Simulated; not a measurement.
# Calculated records

```cif
data_ir
_symmetry_space_group_name_H-M 'P 1'
_symmetry_Int_Tables_number 1
_cell_length_a 12.2730
_cell_length_b 11.5400
_cell_length_c 6.3925
_cell_angle_alpha 90.000
_cell_angle_beta 90.000
_cell_angle_gamma 90.000
_cell_volume 905.38
loop_
_atom_site_label
_atom_site_type_symbol
_atom_site_fract_x
_atom_site_fract_y
_atom_site_fract_z
_atom_site_occupancy
Ir1 Ir 0.29087 0.49999 0.00000 1
Ir2 Ir 0.39545 0.69272 0.00000 1
Ir3 Ir 0.50000 0.49999 0.00000 1
Ir4 Ir 0.60455 0.69272 0.00000 1
Ir5 Ir 0.39284 0.43427 0.33974 1
Ir6 Ir 0.50000 0.63153 0.33984 1
Ir7 Ir 0.60716 0.43427 0.33974 1
Ir8 Ir 0.39284 0.56571 0.66026 1
Ir9 Ir 0.50000 0.36845 0.66016 1
Ir10 Ir 0.60716 0.56571 0.66026 1
Ir11 Ir 0.39545 0.30726 0.00000 1
Ir12 Ir 0.60455 0.30726 0.00000 1
Ir13 Ir 0.70913 0.49999 0.00000 1
_calc_subject 'Ir wire along [111], 13 atoms a period: bands along the axis'
_calc_method 'DFT PBE, plane waves, PAW; relaxation of a wire's period; PAW set soft_1 (and 1 further level or step)'
_calc_program 'unnamed code'
_calc_settings_of_one_run 'cutoff 420 eV, 1×1×12 k-mesh, Fermi-Dirac occupations, smearing width 0.05 eV, PAW set soft 1'
_calc_cost '2 runs, 2.9 min in all on 4 threads of Arm Neoverse V2, shared host (the runs of this entry)'
_calc_notes 'Values taken over the cell’s volume include its vacuum. Spin-orbit coupling is left out. Spin-orbit coupling is left out, which matters for the bands of heavy atoms.'
_calc_cell_length_pbe '6.393 Å'
_calc_ballistic_conductance_by_band_crossings_a_lower_bound_pbe '4 G₀'
```

[Logs are printed without paths, hosts, clocks, repeated set-up lines and the standing remarks that a program may print on its own settings, such as how far it seeks lower states.]

[Hosts, paths, dates, database ids (printed as entryN), source tags and the programs' standing remarks are cut or masked in the printed files.]
